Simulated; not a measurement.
# BeCl2 (model cell, started as fluorite): a soft mode frozen in, part 2 of 3

Which phase does BeCl2 (model cell, started as fluorite) fall into along its unstable mode, and how much energy does it gain?

DFT PBEsol, scalar-relativistic, plane waves, PAW; PAW set soft_1.

So far, highest frequency on the path or at a solved wavevector (cm⁻¹): step 2 (response at finite wavevector) 383. Also lowest frequency on the path (cm⁻¹): step 2 -334.

The structure was built from a prototype and need not be the compound's stable phase.

### 4. The mode frozen in, largest atomic shift 0.6 Å

The atoms are moved along the unstable eigenvector, the largest shift by 0.6 Å, with the cell fixed.

File input.yaml:

```yaml
crystal:
  lattice:
    - [0.0, -2.960324773, -2.960324773]
    - [5.920649546, 2.960324773, -2.960324773]
    - [2.960324773, -5.920649546, 2.960324773]
  atoms:
    - { symbol: Be, position: [0.6433167308, 0.5, 0.0] }
    - { symbol: Be, position: [0.3933167308, 0.25, 0.5] }
    - { symbol: Be, position: [-0.1433167308, 0.0, 0.0] }
    - { symbol: Be, position: [0.6066832692, 0.75, 0.5] }
    - { symbol: Cl, position: [0.2038096664, 0.9375, 0.625] }
    - { symbol: Cl, position: [0.9274640167, 0.6875, 0.125] }
    - { symbol: Cl, position: [0.6711903336, 0.4375, 0.625] }
    - { symbol: Cl, position: [0.4475359833, 0.1875, 0.125] }
    - { symbol: Cl, position: [0.0461903336, 0.3125, 0.875] }
    - { symbol: Cl, position: [0.8024640167, 0.0625, 0.375] }
    - { symbol: Cl, position: [0.5788096664, 0.8125, 0.875] }
    - { symbol: Cl, position: [0.3225359833, 0.5625, 0.375] }
kpoints:
  mp_grid: { grid: [6, 4, 6] }
hamiltonian:
  xc: pbesol
  pseudopotentials: { kind: paw, paw: { folder: soft_1 }, xc_functional: pbe }
scf:
  occupations: { method: gaussian, width: 0.02 }
output:
  forces: true
  stress: true
  eigenvalues: true
```

On the command line:

```sh
> dft run input.yaml --threads 4 --pin off --max-ram 10240MiB --backend cpu --events-out ev --progress --plain --runs-dir out
```

Numbers of over 12 decimals in the logs are rounded to 6 here.

The program printed:

```text
[...]
Crystal: 12 atoms, lattice volume = 207.543 Å³
Basis set: ecut = 420 eV, 4001 PW (Γ), exchange–correlation on 60×100×100 points (8 copies of the dense FFT grid, shifted against one another)
Bands: 44, of which v1, the nominal top of the filled ones, is band 32 counted from 1 (31 counted from 0)
Symmetry: 4 space group operations
[...]
k-points: 47 of 144
[...]
k-point 0: bands = [... 28 lower, 3.6613, 3.6789, 3.7774, 3.7904, 7.2051, 7.7640, 7.7657, 7.9184, ... 4 higher]
  k-point 1: bands = [... 28 lower, 3.4725, 3.9156, 3.9434, 4.1906, 7.2519, 7.3988, 8.0792, 8.2815, ... 4 higher]
  k-point 2: bands = [... 28 lower, 3.1483, 4.1191, 4.2917, 4.5248, 6.8827, 7.7281, 8.3639, 8.6343, ... 4 higher]
  k-point 46: bands = [... 28 lower, 3.9278, 4.1630, 4.4885, 4.7675, 6.9859, 7.3882, 8.5587, 8.9207, ... 4 higher]
[key lines of the parts left out:]
SCF converged after 8 iterations
Free energy (F): -8854.515597 eV
Fermi energy:    5.809553 eV
P = ⅓ Tr σ = 5.0710 GPa (50.710 kbar)
```

The job ended after 4.7 s (4 threads of Intel Xeon Platinum 8488C (Sapphire Rapids), shared host; peak memory 0.82 GiB; 18 s of CPU time).

This step gave:

```yaml
pressure: 5.071 GPa
gap_on_the_k_mesh: 1.878 eV
energy_from_the_undistorted_cell: -157.9 meV/atom
```

The energy, extrapolated to zero smearing, is -157.90 meV/atom against the undistorted cell.

The run ends at a pressure of 5.07 GPa, with forces up to 0.87 eV/Å.

### 5. Energy along the mode, all amplitudes (two of the runs are shown above)

An imaginary frequency means negative curvature, so the energy should fall and then rise again as anharmonic terms take over.

This step gave:

- depth at the lowest point sampled: 157.9 meV/atom
- largest atomic shift at that point: 0.6 Å

The energy from the parent by largest atomic shift:

```csv
largest atomic shift (Å),energy from the parent (meV/atom)
0.000,0
0.040,-1.03
0.080,-4.10
0.140,-12.4
0.220,-29.8
0.320,-59.7
0.450,-106
0.600,-158
```

Displacement at unit largest shift by atom:

```csv
atom,x (Å),y (Å),z (Å),size
Be1,0.000,-0.707,-0.707,1.000
Be2,0.000,-0.707,-0.707,1.000
Be3,0.000,0.707,0.707,1.000
Be4,0.000,0.707,0.707,1.000
Cl5,0.000,-0.080,-0.080,0.113
Cl6,0.000,0.050,0.050,0.071
Cl7,0.000,0.080,0.080,0.113
Cl8,0.000,-0.050,-0.050,0.071
Cl9,0.000,0.080,0.080,0.113
Cl10,0.000,0.050,0.050,0.071
Cl11,0.000,-0.080,-0.080,0.113
Cl12,0.000,-0.050,-0.050,0.071
```

The lowest of the steps tried is the last one, at 0.6 Å, 158 meV/atom below the parent; the bottom of the well need not coincide with a step.

### 6. Relaxing from the distorted cell

Starting from the lowest point found, all atoms and the cell are let go, so that strain and other modes of the same symmetry can join in.

input.yaml: that of step 4 with these lines changed.

```diff
@@ -24,3 +24,3 @@
 scf:
-  occupations: { method: gaussian, width: 0.02 }
+  occupations: { method: fixed }
 output:
@@ -29 +29,6 @@
   eigenvalues: true
+relax:
+  adjacent_minimum: "off"
+  f_tol: 0.002
+  max_steps: 120
+  cell: { stress_tol: 0.03 }
```

The program printed:

```text
[...]
Crystal: 12 atoms, lattice volume = 207.543 Å³
Basis set: ecut = 420 eV, 4001 PW (Γ), exchange–correlation on 60×100×100 points (8 copies of the dense FFT grid, shifted against one another)
Bands: 44, of which v1, the nominal top of the filled ones, is band 32 counted from 1 (31 counted from 0)
Symmetry: 4 space group operations
[...]
k-points: 47 of 144
[...]
SCF iter   1: F=—  HF=-8855.466860 eV  |F-HF|=—  |Δ(HF+E_count)|=         —  Δρ=3.30e-2  dr2=3.14e0  ethr=3.10e-3  ⟨swp⟩=6.3  Hψ=9590  notcnv=0  defer=421
[...]
SCF iter   8: F=-8854.515597 eV  HF=-8854.515597 eV  |F-HF|=1.05e-8  |Δ(HF+E_count)|=   9.13e-8  Δρ=2.75e-6  dr2=2.15e-8  ethr=1.56e-10  ⟨swp⟩=16.3  Hψ=14765  notcnv=0
SCF 1 converged in 8 iterations: F = -8854.515597 eV  dr2 = 2.15e-8
[...]
relax step   1: F+E_penalty+E_count = -8854.51559732 eV  Δ(F+E_penalty+E_count) = +0.000e0 eV  max|allowed force component| = 6.606e-1 eV/Å  Δτ_max = 0.0000 Å  P = +5.071 GPa  Ω = 207.543 Å³  (8 SCF iters, dr2 threshold 1.00e-7 eV, accepted)
Crystal: 12 atoms, lattice volume = 223.696 Å³
Basis set: ecut = 420 eV, 4375 PW (Γ), exchange–correlation on 60×100×100 points (8 copies of the dense FFT grid, shifted against one another)
[...]
iter 1 solved again at ethr=7.66e-5 eV; its pass at ethr=3.10e-3 eV (dr2=4.90e-2 eV) is discarded
[...]
SCF iter   6: F=-8855.444562 eV  HF=-8855.444562 eV  |F-HF|=3.54e-7  |Δ(HF+E_count)|=   7.44e-6  Δρ=8.42e-6  dr2=2.11e-7  ethr=1.87e-9  ⟨swp⟩=15.3  Hψ=14375  notcnv=0
SCF 2 converged in 6 iterations: F = -8855.444562 eV  dr2 = 2.11e-7
[...]
relax step   2: F+E_penalty+E_count = -8855.44456249 eV  Δ(F+E_penalty+E_count) = -9.290e-1 eV  max|allowed force component| = 8.245e-1 eV/Å  Δτ_max = 0.1115 Å  P = +1.268 GPa  Ω = 223.696 Å³  energy of the carried Pulay correction = -7.966e-4 eV  (6 SCF iters, dr2 threshold 1.20e-6 eV, accepted)
Crystal: 12 atoms, lattice volume = 235.991 Å³
Basis set: ecut = 420 eV, 4633 PW (Γ), exchange–correlation on 60×100×100 points (8 copies of the dense FFT grid, shifted against one another)
[...]
SCF iter   6: F=-8856.423649 eV  HF=-8856.423649 eV  |F-HF|=8.41e-8  |Δ(HF+E_count)|=   2.78e-6  Δρ=8.06e-6  dr2=1.67e-7  ethr=1.87e-9  ⟨swp⟩=15.9  Hψ=14249  notcnv=0
SCF 3 converged in 6 iterations: F = -8856.423649 eV  dr2 = 1.67e-7
[...]
relax step   3: F+E_penalty+E_count = -8856.42364880 eV  Δ(F+E_penalty+E_count) = -9.791e-1 eV  max|allowed force component| = 7.730e-1 eV/Å  Δτ_max = 0.1455 Å  P = -0.215 GPa  Ω = 235.991 Å³  energy of the carried Pulay correction = -1.364e-3 eV  (6 SCF iters, dr2 threshold 1.20e-6 eV, accepted)
[... from here on, the SCF cycles and remarks between the steps are left out ...]
relax step   4: F+E_penalty+E_count = -8857.44758216 eV  Δ(F+E_penalty+E_count) = -1.024e0 eV  max|allowed force component| = 5.283e-1 eV/Å  Δτ_max = 0.1346 Å  P = -0.103 GPa  Ω = 244.505 Å³  energy of the carried Pulay correction = -1.739e-3 eV  (6 SCF iters, dr2 threshold 1.20e-6 eV, accepted)
relax step   5: F+E_penalty+E_count = -8858.50056122 eV  Δ(F+E_penalty+E_count) = -1.053e0 eV  max|allowed force component| = 4.186e-1 eV/Å  Δτ_max = 0.1138 Å  P = +0.361 GPa  Ω = 251.089 Å³  energy of the carried Pulay correction = -2.020e-3 eV  (6 SCF iters, dr2 threshold 1.20e-6 eV, accepted)
relax step   6: F+E_penalty+E_count = -8859.66515942 eV  Δ(F+E_penalty+E_count) = -1.165e0 eV  max|allowed force component| = 4.515e-1 eV/Å  Δτ_max = 0.1195 Å  P = +1.055 GPa  Ω = 254.351 Å³  energy of the carried Pulay correction = -2.156e-3 eV  (6 SCF iters, dr2 threshold 1.20e-6 eV, accepted)
relax step   7: F+E_penalty+E_count = -8860.65162882 eV  Δ(F+E_penalty+E_count) = -9.865e-1 eV  max|allowed force component| = 4.587e-1 eV/Å  Δτ_max = 0.0959 Å  P = +1.879 GPa  Ω = 254.680 Å³  energy of the carried Pulay correction = -2.170e-3 eV  (6 SCF iters, dr2 threshold 1.20e-6 eV, accepted)
relax step   8: F+E_penalty+E_count = -8861.33665203 eV  Δ(F+E_penalty+E_count) = -6.850e-1 eV  max|allowed force component| = 2.455e-1 eV/Å  Δτ_max = 0.0499 Å  P = +1.962 GPa  Ω = 253.707 Å³  energy of the carried Pulay correction = -2.129e-3 eV  (6 SCF iters, dr2 threshold 1.20e-6 eV, accepted)
relax step   9: F+E_penalty+E_count = -8862.03767918 eV  Δ(F+E_penalty+E_count) = -7.010e-1 eV  max|allowed force component| = 3.279e-1 eV/Å  Δτ_max = 0.0643 Å  P = +1.274 GPa  Ω = 253.768 Å³  energy of the carried Pulay correction = -2.132e-3 eV  (6 SCF iters, dr2 threshold 1.20e-6 eV, accepted)
relax step  10: F+E_penalty+E_count = -8862.70835433 eV  Δ(F+E_penalty+E_count) = -6.707e-1 eV  max|allowed force component| = 6.344e-1 eV/Å  Δτ_max = 0.0734 Å  P = +0.838 GPa  Ω = 250.763 Å³  energy of the carried Pulay correction = -2.006e-3 eV  (6 SCF iters, dr2 threshold 1.20e-6 eV, accepted)
relax step  11: F+E_penalty+E_count = -8863.47876060 eV  Δ(F+E_penalty+E_count) = -7.704e-1 eV  max|allowed force component| = 8.553e-1 eV/Å  Δτ_max = 0.1098 Å  P = +0.733 GPa  Ω = 246.313 Å³  energy of the carried Pulay correction = -1.817e-3 eV  (6 SCF iters, dr2 threshold 1.20e-6 eV, accepted)
relax step  12: F+E_penalty+E_count = -8864.16534959 eV  Δ(F+E_penalty+E_count) = -6.866e-1 eV  max|allowed force component| = 4.530e-1 eV/Å  Δτ_max = 0.1199 Å  P = +0.799 GPa  Ω = 251.032 Å³  energy of the carried Pulay correction = -2.018e-3 eV  (6 SCF iters, dr2 threshold 1.20e-6 eV, accepted)
relax step  13: F+E_penalty+E_count = -8864.39397788 eV  Δ(F+E_penalty+E_count) = -2.286e-1 eV  max|allowed force component| = 1.608e-1 eV/Å  Δτ_max = 0.0750 Å  P = +0.327 GPa  Ω = 258.389 Å³  energy of the carried Pulay correction = -2.322e-3 eV  (5 SCF iters, dr2 threshold 1.20e-6 eV, accepted)
relax step  14: F+E_penalty+E_count = -8864.48636898 eV  Δ(F+E_penalty+E_count) = -9.239e-2 eV  max|allowed force component| = 3.503e-2 eV/Å  Δτ_max = 0.0646 Å  P = +0.093 GPa  Ω = 261.589 Å³  energy of the carried Pulay correction = -2.451e-3 eV  (5 SCF iters, dr2 threshold 1.20e-6 eV, accepted)
relax step  15: F+E_penalty+E_count = -8864.50821707 eV  Δ(F+E_penalty+E_count) = -2.185e-2 eV  max|allowed force component| = 3.224e-2 eV/Å  Δτ_max = 0.1651 Å  P = -0.082 GPa  Ω = 267.154 Å³  energy of the carried Pulay correction = -2.672e-3 eV  (7 SCF iters, dr2 threshold 5.39e-7 eV, accepted)
[...]
relax step  23: F+E_penalty+E_count = -8864.78028966 eV  Δ(F+E_penalty+E_count) = -4.429e-2 eV  max|allowed force component| = 1.324e-2 eV/Å  Δτ_max = 0.0130 Å  P = +0.546 GPa  Ω = 268.391 Å³  energy of the carried Pulay correction = -2.469e-4 eV  (5 SCF iters, dr2 threshold 1.20e-6 eV, accepted)
relax step  24: F+E_penalty+E_count = -8864.82960440 eV  Δ(F+E_penalty+E_count) = -4.931e-2 eV  max|allowed force component| = 6.462e-3 eV/Å  Δτ_max = 0.0243 Å  P = +0.315 GPa  Ω = 278.359 Å³  energy of the carried Pulay correction = -7.422e-4 eV  (5 SCF iters, dr2 threshold 1.20e-6 eV, accepted)
relax step  25: F+E_penalty+E_count = -8864.86645008 eV  Δ(F+E_penalty+E_count) = -3.685e-2 eV  max|allowed force component| = 1.213e-2 eV/Å  Δτ_max = 0.0282 Å  P = +0.193 GPa  Ω = 291.247 Å³  energy of the carried Pulay correction = -1.561e-3 eV  (5 SCF iters, dr2 threshold 1.20e-6 eV, accepted)
relax step  26: F+E_penalty+E_count = -8864.88252333 eV  Δ(F+E_penalty+E_count) = -1.607e-2 eV  max|allowed force component| = 2.162e-2 eV/Å  Δτ_max = 0.0248 Å  P = -0.004 GPa  Ω = 304.476 Å³  energy of the carried Pulay correction = -2.611e-3 eV  (6 SCF iters, dr2 threshold 4.38e-7 eV, accepted)
relax step  27: F+E_penalty+E_count = -8864.88350060 eV  Δ(F+E_penalty+E_count) = -9.773e-4 eV  max|allowed force component| = 1.533e-2 eV/Å  Δτ_max = 0.0276 Å  P = +0.048 GPa  Ω = 307.386 Å³  energy of the carried Pulay correction = -2.842e-3 eV  (6 SCF iters, dr2 threshold 2.92e-8 eV, accepted)
relax step  28: F+E_penalty+E_count = -8864.88608858 eV  Δ(F+E_penalty+E_count) = -2.588e-3 eV  max|allowed force component| = 2.166e-2 eV/Å  Δτ_max = 0.0339 Å  P = +0.074 GPa  Ω = 315.275 Å³  energy of the carried Pulay correction = -3.454e-3 eV  (6 SCF iters, dr2 threshold 4.75e-8 eV, accepted)
relax step  29: F+E_penalty+E_count = -8864.88632803 eV  Δ(F+E_penalty+E_count) = -2.395e-4 eV  max|allowed force component| = 7.835e-3 eV/Å  Δτ_max = 0.0225 Å  P = +0.007 GPa  Ω = 318.607 Å³  energy of the carried Pulay correction = -3.706e-3 eV  (6 SCF iters, dr2 threshold 2.93e-8 eV, accepted)
relax step  30: F+E_penalty+E_count = -8864.88643773 eV  Δ(F+E_penalty+E_count) = -1.097e-4 eV  max|allowed force component| = 2.061e-3 eV/Å  Δτ_max = 0.0065 Å  P = -0.005 GPa  Ω = 319.046 Å³  energy of the carried Pulay correction = -3.739e-3 eV  (6 SCF iters, dr2 threshold 3.84e-9 eV, accepted)
relax step  31: F+E_penalty+E_count = -8864.88645072 eV  Δ(F+E_penalty+E_count) = -1.299e-5 eV  max|allowed force component| = 1.249e-3 eV/Å  Δτ_max = 0.0031 Å  P = -0.005 GPa  Ω = 319.102 Å³  energy of the carried Pulay correction = -3.743e-3 eV  (6 SCF iters, dr2 threshold 2.66e-10 eV, accepted)
relax step  32: F+E_penalty+E_count = -8864.88650906 eV  Δ(F+E_penalty+E_count) = -5.833e-5 eV  max|allowed force component| = 1.849e-3 eV/Å  Δτ_max = 0.0161 Å  P = -0.005 GPa  Ω = 319.059 Å³  energy of the carried Pulay correction = -3.741e-3 eV  (8 SCF iters, accepted)
relax step  33: F+E_penalty+E_count = -8864.88658253 eV  Δ(F+E_penalty+E_count) = -7.347e-5 eV  max|allowed force component| = 3.889e-3 eV/Å  Δτ_max = 0.0205 Å  P = -0.004 GPa  Ω = 318.752 Å³  energy of the carried Pulay correction = -3.720e-3 eV  (8 SCF iters, accepted)
relax step  34: F+E_penalty+E_count = -8864.88668855 eV  Δ(F+E_penalty+E_count) = -1.060e-4 eV  max|allowed force component| = 4.914e-3 eV/Å  Δτ_max = 0.0285 Å  P = +0.000 GPa  Ω = 318.113 Å³  energy of the carried Pulay correction = -3.674e-3 eV  (7 SCF iters, dr2 threshold 9.45e-10 eV, accepted)
relax step  35: F+E_penalty+E_count = -8864.88676084 eV  Δ(F+E_penalty+E_count) = -7.229e-5 eV  max|allowed force component| = 2.552e-3 eV/Å  Δτ_max = 0.0180 Å  P = +0.001 GPa  Ω = 317.555 Å³  energy of the carried Pulay correction = -3.634e-3 eV  (7 SCF iters, dr2 threshold 1.51e-9 eV, accepted)
relax step  36: F+E_penalty+E_count = -8864.88678929 eV  Δ(F+E_penalty+E_count) = -2.845e-5 eV  max|allowed force component| = 8.802e-4 eV/Å  Δτ_max = 0.0043 Å  P = +0.000 GPa  Ω = 317.286 Å³  energy of the carried Pulay correction = -3.615e-3 eV  (6 SCF iters, dr2 threshold 4.07e-10 eV, accepted)
Basis set: ecut = 420 eV, 6205 PW (Γ), exchange–correlation on 80×72×160 points (8 copies of the dense FFT grid, shifted against one another)
[...]
SCF iter   6: F=-8864.892475 eV  HF=-8864.892475 eV  |F-HF|=2.18e-11  |Δ(HF+E_count)|=  2.18e-11  Δρ=3.00e-8  dr2=5.55e-12  ethr=1.00e-12  ⟨swp⟩=5.0  Hψ=7518  notcnv=0
SCF 37 converged in 6 iterations: F = -8864.892475 eV  dr2 = 5.55e-12
relax step  37: F+E_penalty+E_count = -8864.89247474 eV  Δ(F+E_penalty+E_count) = -5.685e-3 eV  max|allowed force component| = 9.280e-4 eV/Å  Δτ_max = 0.0000 Å  P = +0.010 GPa  Ω = 317.286 Å³  stress off target by 2.49e-2 GPa  SCF on the basis re-selected at this cell (its energy is not comparable with the rows above)  (6 SCF iters)
[...]
SCF converged after 6 iterations
Free energy (F): -8864.892475 eV
[...]
Internal energy: -8864.892475 eV  (E = F + TS)
E sigma→0 (E₀):  -8864.892475 eV
Fermi energy:    -0.905107 eV
[...]
--- Forces (eV/Å), atoms counted from 1 ---
  atom   1  Be     0.00005858    -0.00092800     0.00015071
  atom   2  Be    -0.00005858     0.00015071    -0.00092800
  atom   3  Be     0.00005858    -0.00015071     0.00092800
  atom   4  Be    -0.00005858     0.00092800    -0.00015071
  atom   5  Cl    -0.00059146    -0.00087254    -0.00027770
  atom   6  Cl    -0.00040461     0.00030471    -0.00036541
  atom   7  Cl    -0.00059146     0.00027770     0.00087254
  atom   8  Cl    -0.00040461     0.00036541    -0.00030471
  atom   9  Cl     0.00059146     0.00087254     0.00027770
  atom  10  Cl     0.00040461    -0.00036541     0.00030471
  atom  11  Cl     0.00059146    -0.00027770    -0.00087254
  atom  12  Cl     0.00040461    -0.00030471     0.00036541
  max |Σ_I F_I| component: 0.00e0 eV/Å
--- Stress (GPa, compression-positive) ---
        0.008574      -0.008686       0.008686
       -0.008685       0.010547      -0.005060
        0.008685      -0.005060       0.010547
  P = ⅓ Tr σ = 0.0099 GPa (0.099 kbar)
--- Band table (eV; the first three rows and the last of 47) ---
  k-point 0: bands = [... 28 lower, -1.4311, -1.4049, -1.1443, -1.0396, 5.3332, 5.9202, 6.2200, 6.3134, ... 8 higher]
  k-point 1: bands = [... 28 lower, -1.4400, -1.4333, -1.1376, -1.0455, 5.4051, 5.9255, 6.1704, 6.2125, ... 8 higher]
  k-point 2: bands = [... 28 lower, -1.5292, -1.4378, -1.1213, -1.0604, 5.6057, 5.9363, 6.0488, 6.1868, ... 8 higher]
  k-point 46: bands = [... 28 lower, -1.3098, -1.3073, -1.2613, -1.2605, 6.7253, 6.7373, 6.8522, 6.8615, ... 8 higher]
--- Relaxed structure (35 steps of the walk, 34 accepted, 2 SCFs on fresh bases) ---
  F+E_penalty+E_count = -8864.89247474 eV   max|allowed force component| = 9.280e-4 eV/Å   (the final SCF, on the basis selected at the relaxed cell)
  cell:  # Å, volume = 317.2858 Å³
    - [0.0, -4.005007, -4.005007]
    - [4.767949, 1.462587, -1.462587]
    - [6.503051, -8.315461, 4.310454]
  atoms:
    - { symbol: Be, position: [0.754458, 0.509509, -0.00896961] }
    - { symbol: Be, position: [0.495488, 0.240491, 0.508970] }
    - { symbol: Be, position: [-0.245488, 0.00950895, -0.00896961] }
    - { symbol: Be, position: [0.495542, 0.740491, 0.508970] }
    - { symbol: Cl, position: [0.251243, 0.943293, 0.610611] }
    - { symbol: Cl, position: [0.897260, 0.712327, 0.092602] }
    - { symbol: Cl, position: [0.638146, 0.443293, 0.610611] }
    - { symbol: Cl, position: [0.510138, 0.212327, 0.092602] }
    - { symbol: Cl, position: [-0.00124302, 0.306707, 0.889389] }
    - { symbol: Cl, position: [0.739862, 0.037673, 0.407398] }
    - { symbol: Cl, position: [0.611854, 0.806707, 0.889389] }
    - { symbol: Cl, position: [0.352740, 0.537673, 0.407398] }
```

Elapsed: 5.5 min, on 4 threads; peak memory 1.1 GiB; 21 min of CPU time.

(Continued in part 3 of 3.)

[Logs are printed without paths, hosts, clocks, repeated set-up lines and the standing remarks that a program may print on its own settings, such as how far it seeks lower states.]

[Hosts, paths, dates, database ids (printed as entryN), source tags and the programs' standing remarks are cut or masked in the printed files.]
